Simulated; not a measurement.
# MgO (001) on TiC(001): work function and capacitance, part 2 of 6

Wanted: Δφ, ε and EOT of MgO (001) on TiC(001).

Plane-wave DFT, LDA, built-in PAW.

So far, work function, upper face (eV): step 2 (the bare metal) 4.72.

## (3) Film on the metal, relaxed, 10 atoms, units 1

System of this step: 1 unit of MgO (001) on TiC(001). The cell holds 10 atoms: 4 Ti, 4 C, 1 Mg and 1 O. Its edges and angles: a = 2.977 Å, b = 2.977 Å, c = 27.016 Å, α = 90.0°, β = 90.0°, γ = 90.0°. Regions: metal, 8 atoms (4 Ti and 4 C); film, 2 atoms (1 Mg and 1 O). Vacuum lies along c.

The structure is relaxed first, because levels and dipoles at a surface follow the positions of the outer atoms.

Input file input.yaml:

```yaml
crystal:
  lattice:
    - [2.97691955, 0.0, 0.0]
    - [0.0, 2.97691955, 0.0]
    - [0.0, 0.0, 27.0156870949]
  atoms:
    - { symbol: Ti, position: [0.5, 0.5, 0.333139778] }
    - { symbol: C, position: [0.0, 0.0, 0.333139778] }
    - { symbol: Ti, position: [0.0, 0.0, 0.4151006411] }
    - { symbol: C, position: [0.5, 0.5, 0.4151006411] }
    - { symbol: Ti, position: [0.5, 0.5, 0.4970615042] }
    - { symbol: C, position: [0.0, 0.0, 0.4970615042] }
    - { symbol: Ti, position: [0.0, 0.0, 0.5790223673] }
    - { symbol: C, position: [0.5, 0.5, 0.5790223673] }
    - { symbol: Mg, position: [0.5, 0.5, 0.666860222] }
    - { symbol: O, position: [0.0, 0.0, 0.666860222] }
kpoints:
  mp_grid: { grid: [12, 12, 1] }
hamiltonian:
  xc: lda
scf:
  occupations: { method: fermi_dirac, width: 0.1 }
  convergence: { dr2_threshold: 1.0e-09 }
efield:
  axis: 3
  dipole_correction: true
  ramp_position: 0.97
  ramp_width: 0.06
relax:
  f_tol: 0.005
  max_steps: 90
  constraints: [{ sites: [0, 1, 2, 3] }]
output:
  write_potential: true
  write_density: true
  volumetric_format: npy
```

On the command line:

```bash
dft run input.yaml --threads 8 --pin off --max-ram 12288MiB --backend cpu --events-out ev --progress --plain --runs-dir out
```

Numbers of over 12 decimals in the logs are rounded to 6 here.

Log:

```text
[...]
Crystal: 10 atoms, lattice volume = 239.414 Å³
Basis set: ecut = 420 eV, 4543 PW (Γ)
Bands: 50, of which v1, the nominal top of the filled ones, is band 40 counted from 1 (39 counted from 0)
Symmetry: 8 space group operations
[...]
k-points: 28 of 144
[...]
SCF iter   1: F=—  HF=-13238.140492 eV  |F-HF|=—  |Δ(HF+E_count)|=         —  Δρ=8.48e-3  dr2=6.17e-1  ethr=1.77e-3  p=0.064 e·Å  D=4.86e-2 V/Å  ΔV_dip=-1.31 eV  dr2_dipole=1.05e-1  V_vac-E_F(+/−)=3.22/4.53 eV  ⟨swp⟩=8.1  Hψ=6155  notcnv=0
[...]
SCF iter  10: F=-13238.085405 eV  HF=-13238.085405 eV  |F-HF|=3.15e-10  |Δ(HF+E_count)|=  3.46e-10  Δρ=4.16e-7  dr2=3.84e-10  ethr=1.25e-12  p=0.069 e·Å  D=5.19e-2 V/Å  ΔV_dip=-1.40 eV  dr2_dipole=9.54e-12  V_vac-E_F(+/−)=2.92/4.32 eV  ⟨swp⟩=9.5  Hψ=8887  notcnv=0
SCF 1 converged in 10 iterations: F = -13238.085405 eV  dr2 = 3.84e-10
[...]
relax step   1: F+E_penalty+E_count = -13238.08540497 eV  Δ(F+E_penalty+E_count) = +0.000e0 eV  max|allowed force component| = 8.408e-1 eV/Å  Δτ_max = 0.0000 Å  (10 SCF iters, accepted)
[...]
SCF iter  10: F=-13238.222979 eV  HF=-13238.222979 eV  |F-HF|=4.91e-11  |Δ(HF+E_count)|=   1.86e-9  Δρ=5.08e-7  dr2=4.76e-10  ethr=1.25e-12  p=0.051 e·Å  D=3.87e-2 V/Å  ΔV_dip=-1.05 eV  dr2_dipole=1.22e-11  V_vac-E_F(+/−)=3.30/4.35 eV  ⟨swp⟩=9.0  Hψ=8550  notcnv=0
SCF 2 converged in 10 iterations: F = -13238.222979 eV  dr2 = 4.76e-10
relax step   2: F+E_penalty+E_count = -13238.22297914 eV  Δ(F+E_penalty+E_count) = -1.376e-1 eV  max|allowed force component| = 2.331e-1 eV/Å  Δτ_max = 0.1947 Å  (10 SCF iters, accepted)
[...]
SCF iter  11: F=-13238.257916 eV  HF=-13238.257916 eV  |F-HF|=1.11e-10  |Δ(HF+E_count)|=  8.57e-10  Δρ=1.62e-7  dr2=7.49e-11  ethr=1.25e-12  p=0.062 e·Å  D=4.71e-2 V/Å  ΔV_dip=-1.27 eV  dr2_dipole=1.34e-13  V_vac-E_F(+/−)=3.09/4.36 eV  ⟨swp⟩=8.7  Hψ=8069  notcnv=0
SCF 3 converged in 11 iterations: F = -13238.257916 eV  dr2 = 7.49e-11
relax step   3: F+E_penalty+E_count = -13238.25791632 eV  Δ(F+E_penalty+E_count) = -3.494e-2 eV  max|allowed force component| = 8.630e-2 eV/Å  Δτ_max = 0.1720 Å  (11 SCF iters, accepted)
[...]
relax step   4: F+E_penalty+E_count = -13238.25959180 eV  Δ(F+E_penalty+E_count) = -1.675e-3 eV  max|allowed force component| = 5.896e-3 eV/Å  Δτ_max = 0.0278 Å  (8 SCF iters, accepted)
SCF iter   1: F=—  HF=-13238.259588 eV  |F-HF|=—  |Δ(HF+E_count)|=         —  Δρ=1.97e-5  dr2=1.11e-5  ethr=1.46e-8  p=0.060 e·Å  D=4.54e-2 V/Å  ΔV_dip=-1.23 eV  dr2_dipole=5.13e-6  V_vac-E_F(+/−)=3.14/4.36 eV  ⟨swp⟩=2.1  Hψ=2370  notcnv=0  defer=18
[...]
SCF iter   5: F=-13238.259594 eV  HF=-13238.259594 eV  |F-HF|=3.60e-10  |Δ(HF+E_count)|=  6.73e-10  Δρ=4.11e-7  dr2=4.33e-10  ethr=1.25e-12  p=0.060 e·Å  D=4.56e-2 V/Å  ΔV_dip=-1.23 eV  dr2_dipole=7.99e-12  V_vac-E_F(+/−)=3.13/4.36 eV  ⟨swp⟩=9.8  Hψ=9183  notcnv=0
SCF 5 converged in 5 iterations: F = -13238.259594 eV  dr2 = 4.33e-10
relax step   5: F+E_penalty+E_count = -13238.25959408 eV  Δ(F+E_penalty+E_count) = -2.281e-6 eV  max|allowed force component| = 8.403e-4 eV/Å  Δτ_max = 0.0003 Å  (5 SCF iters, accepted)
NSCF: frozen V_eff on 28 k-points
[...]
SCF converged after 5 iterations
Free energy (F): -13238.259594 eV
[...]
Internal energy: -13238.215124 eV  (E = F + TS)
E sigma→0 (E₀):  -13238.237359 eV
Entropy (-TS):   -0.044470 eV (-4.447 meV/atom)
Fermi energy:    3.460988 eV
Dipole field:    D = 0.045593 V/Å  (p = 0.060323 e·Å, saw-weighted, corrected)
Work function:   Φ+ = 3.1317 eV   Φ− = 4.3634 eV
[...]
--- Forces (eV/Å), atoms counted from 1 ---
  atom   1  Ti     0.00000000     0.00000000     1.86664573
  atom   2  C     -0.00000000    -0.00000000    -0.74619333
  atom   3  Ti    -0.00000000     0.00000000    -0.23225245
  atom   4  C     -0.00000000     0.00000000    -0.88832971
  atom   5  Ti     0.00000000    -0.00000000     0.00028959
  atom   6  C     -0.00000000     0.00000000    -0.00084029
  atom   7  Ti     0.00000000    -0.00000000     0.00051147
  atom   8  C      0.00000000    -0.00000000     0.00003158
  atom   9  Mg    -0.00000000     0.00000000    -0.00054411
  atom  10  O      0.00000000     0.00000000     0.00028093
  max |Σ_I F_I| component: 4.01e-4 eV/Å
--- Band table (eV; the first three rows and the last of 28) ---
  k-point 0: bands = [... 36 lower, 3.4641, 3.5221, 3.5221, 3.8350, 3.9708, 3.9708, 4.6846, 5.0154, ... 6 higher]
  k-point 1: bands = [... 36 lower, 3.1512, 3.3649, 3.6203, 3.8424, 3.9979, 4.1298, 4.2046, 4.6792, ... 6 higher]
  k-point 2: bands = [... 36 lower, 2.5377, 2.6197, 2.8256, 3.0897, 4.4391, 4.5519, 4.6236, 4.9309, ... 6 higher]
  k-point 27: bands = [... 36 lower, 2.7294, 2.7294, 2.8131, 3.1552, 3.1552, 3.5732, 4.9655, 4.9655, ... 6 higher]
--- Relaxed structure (5 steps of the walk, 5 accepted, 0 SCFs on fresh bases) ---
  F+E_penalty+E_count = -13238.25959408 eV   max|allowed force component| = 8.403e-4 eV/Å
  atoms:
    - { symbol: Ti, position: [0.5, 0.5, 0.333140] }
    - { symbol: C, position: [0.0, 0.0, 0.333140] }
    - { symbol: Ti, position: [0.0, 0.0, 0.415101] }
    - { symbol: C, position: [0.5, 0.5, 0.415101] }
    - { symbol: Ti, position: [0.5, 0.5, 0.493917] }
    - { symbol: C, position: [-5.2345136809657e-18, 0.0, 0.494093] }
    - { symbol: Ti, position: [-1.060504088943437e-17, 0.0, 0.573008] }
    - { symbol: C, position: [0.5, 0.5, 0.573378] }
    - { symbol: Mg, position: [0.5, 0.5, 0.654394] }
    - { symbol: O, position: [-1.9209974004976214e-17, 0.0, 0.655965] }
```

Wall time 19 s (8 threads of Arm Neoverse V2, shared host); peak memory 0.95 GiB.

Relaxation path:

```tsv
step	energy less that of the first step (eV)	largest force component (eV/Å)
1	0.0000	0.8408
2	-0.1376	0.2331
3	-0.1725	0.0863
4	-0.1742	0.0059
5	-0.1742	0.0008
```

Forces are held to the 8 operations that the run works with; a distortion that breaks them can't arise in this run.

The atoms that moved most (Å):

```tsv
atom	dx	dy	dz	length
Mg9	0.000	0.000	-0.337	0.337
O10	0.000	0.000	-0.294	0.294
Ti7	0.000	0.000	-0.162	0.162
C8	0.000	0.000	-0.152	0.152
Ti5	0.000	0.000	-0.085	0.085
C6	0.000	0.000	-0.080	0.080
```

Numbers from this step:

* energy at zero smearing: -13238.2374 eV
* work function, upper face: 3.132 eV
* work function, lower face: 4.363 eV
* dipole along the normal: 0.06032 e·Å
* step between the vacuum levels: -1.232 eV

Running mean over 2.214 and then 2.105 Å of the planar mean; the ramp of the sawtooth is left out. Table of electron's electrostatic potential energy less the Fermi level by z:

z (Å), electron's electrostatic potential energy less the Fermi level (eV) and a bar from the least value:
```
      3.5       4.36 ##############################
      4.0       4.36 ##############################
      4.5       4.36 ##############################
      5.0       4.35 ##############################
      5.5       4.31 ##############################
      6.0       4.18 ##############################
      6.5       3.70 #############################
      7.0       2.32 #########################
      7.5      -0.09 ####################
      8.0      -2.93 ##############
      8.5      -5.59 ########
      9.0      -7.49 ####
      9.5      -8.30 ##
     10.0      -8.51 #
     10.5      -8.59 #
     11.0      -8.74 #
     11.5      -8.93 
     12.0      -9.04 
     12.5      -9.06 
     13.0      -9.04 
     13.5      -9.00 
     14.0      -8.97 
     14.5      -8.93 
     15.0      -8.81 #
     15.5      -8.49 #
     16.0      -8.12 ##
     16.5      -7.72 ###
     17.0      -7.27 ####
     17.5      -6.67 #####
     18.0      -5.33 ########
     18.5      -3.25 #############
     19.0      -1.02 ##################
     19.5       1.09 #######################
     20.0       2.50 ##########################
     20.5       2.98 ###########################
     21.0       3.09 ###########################
     21.5       3.12 ###########################
     22.0       3.13 ###########################
     22.5       3.13 ###########################
     23.0       3.13 ###########################
     23.5       3.13 ###########################
```

The relaxation took 5 steps and lowered the energy by 0.17 eV; the largest force on the free atoms ends at 8.4e-4 eV/Å.

The work function is now 3.13 eV, -1.59 eV from the bare metal.

## (4) Atoms held, 10 atoms, units 1, field 0.1 V/Å

A sawtooth potential applies the field, turning back in the middle of the vacuum. With the dipole correction the typed value is the field outside the slab. The induced dipole is small, so the SCF threshold is tight.

Input file input.yaml:

```yaml
crystal:
  lattice:
    - [2.97691955, 0.0, 0.0]
    - [0.0, 2.97691955, 0.0]
    - [0.0, 0.0, 27.0156870949]
  atoms:
    - { symbol: Ti, position: [0.5, 0.5, 0.333139778] }
    - { symbol: C, position: [0.0, 0.0, 0.333139778] }
    - { symbol: Ti, position: [0.0, 0.0, 0.4151006411] }
    - { symbol: C, position: [0.5, 0.5, 0.4151006411] }
    - { symbol: Ti, position: [0.5, 0.5, 0.493916598] }
    - { symbol: C, position: [0.0, 0.0, 0.4940927165] }
    - { symbol: Ti, position: [0.0, 0.0, 0.573007651] }
    - { symbol: C, position: [0.5, 0.5, 0.5733781216] }
    - { symbol: Mg, position: [0.5, 0.5, 0.6543941462] }
    - { symbol: O, position: [0.0, 0.0, 0.6559651632] }
kpoints:
  mp_grid: { grid: [12, 12, 1] }
hamiltonian:
  xc: lda
scf:
  occupations: { method: fermi_dirac, width: 0.1 }
  convergence: { dr2_threshold: 1.0e-10 }
efield:
  axis: 3
  dipole_correction: true
  ramp_position: 0.97
  ramp_width: 0.06
  amplitude: 0.1
output:
  write_potential: true
  write_density: true
  volumetric_format: npy
```

Log:

```text
[...]
Crystal: 10 atoms, lattice volume = 239.414 Å³
Basis set: ecut = 420 eV, 4543 PW (Γ)
Bands: 50, of which v1, the nominal top of the filled ones, is band 40 counted from 1 (39 counted from 0)
Symmetry: 8 space group operations
[...]
k-points: 28 of 144
[...]
SCF iter   1: F=—  HF=-13251.185081 eV  |F-HF|=—  |Δ(HF+E_count)|=         —  Δρ=1.26e-1  dr2=5.54e1  ethr=3.10e-3  p=0.058 e·Å  D=4.42e-2 V/Å  ΔV_dip=-1.19 eV  dr2_dipole=1.27e-1  V_vac-E_F(+/−)=11.69/10.41 eV  ⟨swp⟩=6.4  Hψ=6175  notcnv=0  defer=2
[...]
SCF iter  17: F=-13238.268346 eV  HF=-13238.268346 eV  |F-HF|=1.07e-10  |Δ(HF+E_count)|=  1.06e-10  Δρ=6.63e-8  dr2=8.78e-12  ethr=1.00e-12  p=0.115 e·Å  D=8.67e-2 V/Å  ΔV_dip=-2.34 eV  dr2_dipole=6.41e-13  V_vac-E_F(+/−)=3.83/3.70 eV  ⟨swp⟩=16.8  Hψ=6726  notcnv=0
SCF 1 converged in 17 iterations: F = -13238.268346 eV  dr2 = 8.78e-12
[...]
SCF converged after 17 iterations
Free energy (F): -13238.268346 eV
[...]
Internal energy: -13238.223870 eV  (E = F + TS)
E sigma→0 (E₀):  -13238.246108 eV
Entropy (-TS):   -0.044476 eV (-4.448 meV/atom)
Fermi energy:    3.430807 eV
Dipole field:    D = 0.086694 V/Å  (p = 0.114703 e·Å, saw-weighted, corrected)
Work function:   not extracted (applied field tilts the vacuum); planar V_es + V_field profile in the machine report
[...]
--- Band table (eV; the first three rows and the last of 28) ---
  k-point 0: bands = [... 36 lower, 3.4346, 3.4927, 3.4927, 3.8051, 3.9399, 3.9399, 4.6993, 4.9878, ... 6 higher]
  k-point 1: bands = [... 36 lower, 3.1215, 3.3353, 3.5903, 3.8128, 3.9694, 4.0994, 4.1715, 4.6738, ... 6 higher]
  k-point 2: bands = [... 36 lower, 2.5066, 2.5933, 2.7974, 3.0575, 4.4092, 4.5213, 4.5872, 4.9091, ... 6 higher]
  k-point 27: bands = [... 36 lower, 2.7019, 2.7019, 2.7872, 3.1240, 3.1240, 3.5369, 4.9353, 4.9353, ... 6 higher]
```

Run time: 9.8 s. Hardware: 8 threads; peak memory 0.99 GiB.

In the SCF lines HF is the Harris–Foulkes energy and dr2 the Hartree energy of the density residual, in eV; the loop may stop once dr2 is under the threshold and the program's other checks hold. Hψ counts applications of the Hamiltonian.

Numbers from this step:

| Property | Result |
| --- | --- |
| energy at zero smearing | -13238.2461 eV |
| dipole along the normal | 0.1147 e·Å |

The dipole is 0.115 e·Å.

## (5) Atoms held, 10 atoms, units 1, field -0.1 V/Å

Edit input.yaml of step 4 so:

```diff
@@ -28,3 +28,3 @@
   ramp_width: 0.06
-  amplitude: 0.1
+  amplitude: -0.1
 output:
```

Log:

```text
[...]
Crystal: 10 atoms, lattice volume = 239.414 Å³
Basis set: ecut = 420 eV, 4543 PW (Γ)
Bands: 50, of which v1, the nominal top of the filled ones, is band 40 counted from 1 (39 counted from 0)
Symmetry: 8 space group operations
[...]
k-points: 28 of 144
[...]
SCF iter   1: F=—  HF=-13251.186823 eV  |F-HF|=—  |Δ(HF+E_count)|=         —  Δρ=1.26e-1  dr2=5.54e1  ethr=3.10e-3  p=-0.058 e·Å  D=-4.42e-2 V/Å  ΔV_dip=1.19 eV  dr2_dipole=8.59e-2  V_vac-E_F(+/−)=10.37/11.65 eV  ⟨swp⟩=6.4  Hψ=6174  notcnv=0  defer=2
[...]
SCF iter  17: F=-13238.256284 eV  HF=-13238.256284 eV  |F-HF|=2.55e-11  |Δ(HF+E_count)|=  6.64e-10  Δρ=1.44e-7  dr2=4.55e-11  ethr=1.00e-12  p=0.006 e·Å  D=4.43e-3 V/Å  ΔV_dip=-0.12 eV  dr2_dipole=2.19e-12  V_vac-E_F(+/−)=2.39/4.98 eV  ⟨swp⟩=15.2  Hψ=7779  notcnv=0
SCF 1 converged in 17 iterations: F = -13238.256284 eV  dr2 = 4.55e-11
[...]
SCF converged after 17 iterations
Free energy (F): -13238.256284 eV
[...]
Internal energy: -13238.211814 eV  (E = F + TS)
E sigma→0 (E₀):  -13238.234049 eV
Entropy (-TS):   -0.044470 eV (-4.447 meV/atom)
Fermi energy:    3.489359 eV
Dipole field:    D = 0.004428 V/Å  (p = 0.005859 e·Å, saw-weighted, corrected)
Work function:   not extracted (applied field tilts the vacuum); planar V_es + V_field profile in the machine report
[...]
--- Band table (eV; the first three rows and the last of 28) ---
  k-point 0: bands = [... 36 lower, 3.4916, 3.5497, 3.5497, 3.8630, 3.9999, 3.9999, 4.6568, 5.0410, ... 6 higher]
  k-point 1: bands = [... 36 lower, 3.1790, 3.3928, 3.6485, 3.8702, 4.0244, 4.1583, 4.2352, 4.6725, ... 6 higher]
  k-point 2: bands = [... 36 lower, 2.5669, 2.6447, 2.8519, 3.1202, 4.4671, 4.5775, 4.6591, 4.9269, ... 6 higher]
  k-point 27: bands = [... 36 lower, 2.7548, 2.7548, 2.8373, 3.1849, 3.1849, 3.6077, 4.9938, 4.9938, ... 6 higher]
```

The job ended after 10 s (8 threads; peak memory 0.99 GiB; 76 s of CPU time).

This step gave:

```yaml
energy_at_zero_smearing: -13238.2340 eV
dipole_along_the_normal: 0.005859 e·Å
```

The dipole is 0.00586 e·Å.

(Part 2 of 6 ends here.)

[Logs are printed without paths, hosts, clocks, repeated set-up lines and the standing remarks that a program may print on its own settings, such as how far it seeks lower states.]

[Hosts, paths, dates, database ids (printed as entryN), source tags and the programs' standing remarks are cut or masked in the printed files.]

[Maps of the electrostatic potential energy from the program leave out the sawtooth potential of an applied field or a dipole correction, so their vacuum need not be flat; planar profiles and work functions include it.]
